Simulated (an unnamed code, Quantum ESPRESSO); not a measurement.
# Tuning the work function of W(110), part 5 of 9

Aim: how a monolayer of each of several elements shifts the work function of W(110).

Quantum ESPRESSO 7.5; plane-wave DFT, PBE, GBRV ultrasoft pseudopotentials; geometry by the unnamed code with PAW datasets.

So far. Step 6 (Self-consistent run, Si overlayer): The covered face stands at 5.23 eV against 4.84 eV when clean. Step 6 (Self-consistent run, Si overlayer): Inside the slab this potential holds the local part of the pseudopotentials, which can be repulsive at the nuclei; only its value in the vacuum has a meaning of its own.

### 7. Projected density of states, Si overlayer

Input file Si.pdos.in:

```
&projwfc
  prefix = 'Si.esm'
  outdir = './out'
  filpdos = 'Si.pdos'
  Emin = -13.075
  Emax = -1.075
  DeltaE = 0.1
  ngauss = 0
  degauss = 0.01
/
```

On the command line:

```sh
$ OMP_NUM_THREADS=1 mpirun -n 4 projwfc.x -in Si.pdos.in > Si.pdos.out
```

Numbers of over 12 decimals in the logs are rounded to 6 here.

What it wrote:

```text
[banner, memory and clock lines left out]
Program PROJWFC v.7.5 starts

          URL

     ./out/Si.esm.save/

     IMPORTANT: XC functional enforced from input :
     Exchange-correlation= PBE
                           (   1   4   3   4   0   0   0)
     Any further DFT definition will be discarded
     Please, verify this is what you really want

     negative rho (up, down):  3.286E-01 0.000E+00

     Gaussian broadening (read from input): ngauss,degauss=   0    0.010000

     Calling projwave ....
     one sub-group per band group will be used

     linear algebra parallelized on   4 procs

  Problem Sizes
  natomwfc =           69
  nx       =           35
  nbnd     =           44
  nkstot   =           31
  npwx     =         1482
  nkb      =          148

     Atomic states used for projection
     (read from pseudopotential files):

     state #   1: atom   1 (W  ), wfc  1 (l=0 m= 1)
     state #   2: atom   1 (W  ), wfc  2 (l=1 m= 1)
     state #   3: atom   1 (W  ), wfc  2 (l=1 m= 2)
     state #   4: atom   1 (W  ), wfc  2 (l=1 m= 3)
     state #   5: atom   1 (W  ), wfc  3 (l=2 m= 1)
     state #   6: atom   1 (W  ), wfc  3 (l=2 m= 2)
     state #   7: atom   1 (W  ), wfc  3 (l=2 m= 3)
     state #   8: atom   1 (W  ), wfc  3 (l=2 m= 4)
     state #   9: atom   1 (W  ), wfc  3 (l=2 m= 5)
     state #  10: atom   1 (W  ), wfc  4 (l=0 m= 1)
     state #  11: atom   1 (W  ), wfc  5 (l=1 m= 1)
     state #  12: atom   1 (W  ), wfc  5 (l=1 m= 2)
     state #  13: atom   1 (W  ), wfc  5 (l=1 m= 3)
     state #  14: atom   2 (W  ), wfc  1 (l=0 m= 1)
     state #  15: atom   2 (W  ), wfc  2 (l=1 m= 1)
     state #  16: atom   2 (W  ), wfc  2 (l=1 m= 2)
     state #  17: atom   2 (W  ), wfc  2 (l=1 m= 3)
     state #  18: atom   2 (W  ), wfc  3 (l=2 m= 1)
     state #  19: atom   2 (W  ), wfc  3 (l=2 m= 2)
     state #  20: atom   2 (W  ), wfc  3 (l=2 m= 3)
     state #  21: atom   2 (W  ), wfc  3 (l=2 m= 4)
     state #  22: atom   2 (W  ), wfc  3 (l=2 m= 5)
     state #  23: atom   2 (W  ), wfc  4 (l=0 m= 1)
     state #  24: atom   2 (W  ), wfc  5 (l=1 m= 1)
     state #  25: atom   2 (W  ), wfc  5 (l=1 m= 2)
     state #  26: atom   2 (W  ), wfc  5 (l=1 m= 3)
     state #  27: atom   3 (W  ), wfc  1 (l=0 m= 1)
     state #  28: atom   3 (W  ), wfc  2 (l=1 m= 1)
     state #  29: atom   3 (W  ), wfc  2 (l=1 m= 2)
     state #  30: atom   3 (W  ), wfc  2 (l=1 m= 3)
     state #  31: atom   3 (W  ), wfc  3 (l=2 m= 1)
     state #  32: atom   3 (W  ), wfc  3 (l=2 m= 2)
     state #  33: atom   3 (W  ), wfc  3 (l=2 m= 3)
     state #  34: atom   3 (W  ), wfc  3 (l=2 m= 4)
     state #  35: atom   3 (W  ), wfc  3 (l=2 m= 5)
     state #  36: atom   3 (W  ), wfc  4 (l=0 m= 1)
     state #  37: atom   3 (W  ), wfc  5 (l=1 m= 1)
     state #  38: atom   3 (W  ), wfc  5 (l=1 m= 2)
     state #  39: atom   3 (W  ), wfc  5 (l=1 m= 3)
     state #  40: atom   4 (W  ), wfc  1 (l=0 m= 1)
     state #  41: atom   4 (W  ), wfc  2 (l=1 m= 1)
     state #  42: atom   4 (W  ), wfc  2 (l=1 m= 2)
     state #  43: atom   4 (W  ), wfc  2 (l=1 m= 3)
     state #  44: atom   4 (W  ), wfc  3 (l=2 m= 1)
     state #  45: atom   4 (W  ), wfc  3 (l=2 m= 2)
     state #  46: atom   4 (W  ), wfc  3 (l=2 m= 3)
     state #  47: atom   4 (W  ), wfc  3 (l=2 m= 4)
     state #  48: atom   4 (W  ), wfc  3 (l=2 m= 5)
     state #  49: atom   4 (W  ), wfc  4 (l=0 m= 1)
     state #  50: atom   4 (W  ), wfc  5 (l=1 m= 1)
     state #  51: atom   4 (W  ), wfc  5 (l=1 m= 2)
     state #  52: atom   4 (W  ), wfc  5 (l=1 m= 3)
     state #  53: atom   5 (W  ), wfc  1 (l=0 m= 1)
     state #  54: atom   5 (W  ), wfc  2 (l=1 m= 1)
     state #  55: atom   5 (W  ), wfc  2 (l=1 m= 2)
     state #  56: atom   5 (W  ), wfc  2 (l=1 m= 3)
     state #  57: atom   5 (W  ), wfc  3 (l=2 m= 1)
     state #  58: atom   5 (W  ), wfc  3 (l=2 m= 2)
     state #  59: atom   5 (W  ), wfc  3 (l=2 m= 3)
     state #  60: atom   5 (W  ), wfc  3 (l=2 m= 4)
     state #  61: atom   5 (W  ), wfc  3 (l=2 m= 5)
     state #  62: atom   5 (W  ), wfc  4 (l=0 m= 1)
     state #  63: atom   5 (W  ), wfc  5 (l=1 m= 1)
     state #  64: atom   5 (W  ), wfc  5 (l=1 m= 2)
     state #  65: atom   5 (W  ), wfc  5 (l=1 m= 3)
     state #  66: atom   6 (Si ), wfc  1 (l=0 m= 1)
     state #  67: atom   6 (Si ), wfc  2 (l=1 m= 1)
     state #  68: atom   6 (Si ), wfc  2 (l=1 m= 2)
     state #  69: atom   6 (Si ), wfc  2 (l=1 m= 3)

[... projections of each state ...]
Lowdin Charges:

     Atom #   1: total charge =  13.9803, s =  2.4057,
     Atom #   1: total charge =  13.9803, p =  6.9450, pz=  2.2543, px=  2.3492, py=  2.3415,
     Atom #   1: total charge =  13.9803, d =  4.6297, dz2=  0.8447, dxz=  0.8184, dyz=  0.9990, dx2-y2=  0.8495, dxy=  1.1181,
     Atom #   2: total charge =  13.9916, s =  2.3005,
     Atom #   2: total charge =  13.9916, p =  7.0385, pz=  2.3560, px=  2.3345, py=  2.3479,
     Atom #   2: total charge =  13.9916, d =  4.6526, dz2=  0.9864, dxz=  0.7520, dyz=  1.0558, dx2-y2=  0.8133, dxy=  1.0450,
     Atom #   3: total charge =  13.9961, s =  2.2980,
     Atom #   3: total charge =  13.9961, p =  7.0395, pz=  2.3502, px=  2.3435, py=  2.3458,
     Atom #   3: total charge =  13.9961, d =  4.6585, dz2=  0.9837, dxz=  0.7469, dyz=  1.0682, dx2-y2=  0.8259, dxy=  1.0338,
     Atom #   4: total charge =  13.9946, s =  2.2990,
     Atom #   4: total charge =  13.9946, p =  7.0607, pz=  2.3604, px=  2.3458, py=  2.3544,
     Atom #   4: total charge =  13.9946, d =  4.6349, dz2=  0.9807, dxz=  0.7422, dyz=  1.0531, dx2-y2=  0.8224, dxy=  1.0364,
     Atom #   5: total charge =  14.2733, s =  2.3486,
     Atom #   5: total charge =  14.2733, p =  7.1371, pz=  2.3780, px=  2.3733, py=  2.3857,
     Atom #   5: total charge =  14.2733, d =  4.7877, dz2=  1.1001, dxz=  0.7456, dyz=  1.0496, dx2-y2=  0.8178, dxy=  1.0747,
     Atom #   6: total charge =   3.6375, s =  1.3410,
     Atom #   6: total charge =   3.6375, p =  2.2965, pz=  0.9230, px=  0.6579, py=  0.7156,
     Atom #   6: total charge =   3.6375, d =  0.0000, dz2=  0.0000, dxz=  0.0000, dyz=  0.0000, dx2-y2=  0.0000, dxy=  0.0000,
     Spilling Parameter:   0.0017

Note: The following floating-point exceptions are signalling: IEEE_DIVIDE_BY_ZERO IEEE_UNDERFLOW_FLAG
Note: The following floating-point exceptions are signalling: IEEE_DIVIDE_BY_ZERO IEEE_UNDERFLOW_FLAG
Note: The following floating-point exceptions are signalling: IEEE_DIVIDE_BY_ZERO IEEE_UNDERFLOW_FLAG
Note: The following floating-point exceptions are signalling: IEEE_DIVIDE_BY_ZERO IEEE_UNDERFLOW_FLAG
```

Numbers from this step:

| Property | Result |
| --- | --- |
| spilling of the projection | 0.0017 |

Projected DOS an atom over height of the atomic layer and energy from the Fermi level. Columns are the atomic layers from the bottom up.

Ten even steps from '_' (0.05 states/eV) to '@' (1.77 states/eV), each cell a mean:
```
++====++++..
++========..
++--====--..
%%::::::::..
==__....::::
++..::::====
@@========--
%%++##++++__
****######::
########%%--
##@@%%@@%%::
--**##**++::
::::::::::..
++**==++--..
--++==++--__
::++++++==__
..====--::..
..::----::__
__..........
____..__....
____________
________....
```
Columns: height of the atomic layer (Å) from -5.55 to 5.55; rows upwards: energy from the Fermi level (eV) from -8.00 to 1.40.

The atomic orbitals miss 0.2 % of the occupied states; for empty states the projections can miss much more.

### 8. Geometry from the unnamed code, Ge overlayer

Level of this step: plane-wave DFT, PBE, unnamed-code PAW (unnamed code).

System of this step: W(110), 5 layers, one monolayer of Ge on longbridge sites. The cell holds 6 atoms: 5 W and 1 Ge. Its edges and angles: a = 2.737 Å, b = 2.737 Å, c = 27.938 Å, α = 90.0°, β = 90.0°, γ = 70.5°. It derives from W. Vacuum lies along c.

Input file input.yaml:

```yaml
crystal:
  lattice:
    - [2.2344574285, -1.58, 0.0]
    - [2.2344574285, 1.58, 0.0]
    - [0.0, 0.0, 27.9378297142]
  atoms:
    - { symbol: W, position: [0.0, 0.0, 0.2970882164] }
    - { symbol: W, position: [0.5, 0.5, 0.3770678516] }
    - { symbol: W, position: [0.0, 0.0, 0.4570474868] }
    - { symbol: W, position: [0.5, 0.5, 0.537027122] }
    - { symbol: W, position: [0.0, 0.0, 0.6170067572] }
    - { symbol: Ge, position: [0.5, 0.5, 0.7006141181] }
kpoints:
  mp_grid: { grid: [10, 10, 1] }
hamiltonian:
  xc: pbe
scf:
  occupations: { method: fermi_dirac, width: 0.1 }
  convergence: { dr2_threshold: 1.0e-08 }
efield:
  axis: 3
  dipole_correction: true
  ramp_position: 0.97
  ramp_width: 0.04
relax:
  f_tol: 0.01
  constraints: [{ sites: [0, 1, 2] }]
output:
  write_potential: true
  write_density: true
  volumetric_format: npy
```

On the command line:

```sh
$ dft run input.yaml --threads 4 --pin off --max-ram 8192MiB --backend cpu --events-out ev --progress --plain --runs-dir out
```

What it wrote:

```text
[...]
Crystal: 6 atoms, lattice volume = 197.266 Å³
Basis set: ecut = 420 eV, 3911 PW (Γ), exchange–correlation on 40×40×384 points (8 copies of the dense FFT grid, shifted against one another)
Bands: 51, of which v1, the nominal top of the filled ones, is band 42 counted from 1 (41 counted from 0)
Symmetry: 4 space group operations
[...]
F+E_penalty+E_count = -56217.15338675 eV   max|allowed force component| = 8.769e-3 eV/Å
  atoms:
    - { symbol: W, position: [0.0, 0.0, 0.2970882164] }
    - { symbol: W, position: [0.5, 0.5, 0.3770678516] }
    - { symbol: W, position: [0.0, 0.0, 0.457047] }
    - { symbol: W, position: [0.5, 0.5, 0.537848] }
    - { symbol: W, position: [0, 0, 0.618609] }
    - { symbol: Ge, position: [0.5, 0.5, 0.698631] }
[key lines of the parts left out:]
SCF converged after 6 iterations
Free energy (F): -56217.153387 eV
Fermi energy:    7.762418 eV
Dipole field:    D = 0.007884 V/Å  (p = 0.008595 e·Å, saw-weighted, corrected)
Work function:   Φ+ = 4.6980 eV   Φ− = 4.9182 eV
```

Run time: 32 s. Hardware: 4 threads; peak memory 0.66 GiB; 2.1 min of CPU time.

The steps of the relaxation:

```csv
step,energy less that of the first step (eV),largest force component (eV/Å)
1,0.0000,0.7019
2,0.1383,2.0182
3,-0.0301,0.1552
4,-0.0315,0.0088
```

Relaxation step 2 was tried and not accepted.

The atoms that moved most (Å):

```csv
atom,dx,dy,dz,length
Ge6,0.000,0.000,-0.055,0.055
W5,0.000,0.000,0.045,0.045
W4,0.000,0.000,0.023,0.023
```

The relaxation lowers the energy by 5 meV an atom. Held were the atoms numbered 1, 2 and 3; the forces quoted are those on the free ones.

Numbers from this step:

```
free energy                     : -56217.1534 eV
energy at zero smearing         : -56217.0965 eV
smearing term TS                : 0.1137 eV
Fermi energy                    : 7.762 eV
work function of the upper face : 4.698 eV
work function of the lower face : 4.918 eV
dipole along the normal         : 0.008595 e·Å
```

[end of part 5 of 9]

[Logs are printed without paths, hosts, clocks, repeated set-up lines and the standing remarks that a program may print on its own settings, such as how far it seeks lower states.]

[Hosts, paths, dates, database ids (printed as entryN), source tags and the programs' standing remarks are cut or masked in the printed files.]

[Maps of the electrostatic potential energy from the unnamed code leave out the sawtooth potential of an applied field or a dipole correction, so their vacuum need not be flat; planar profiles and work functions include it.]
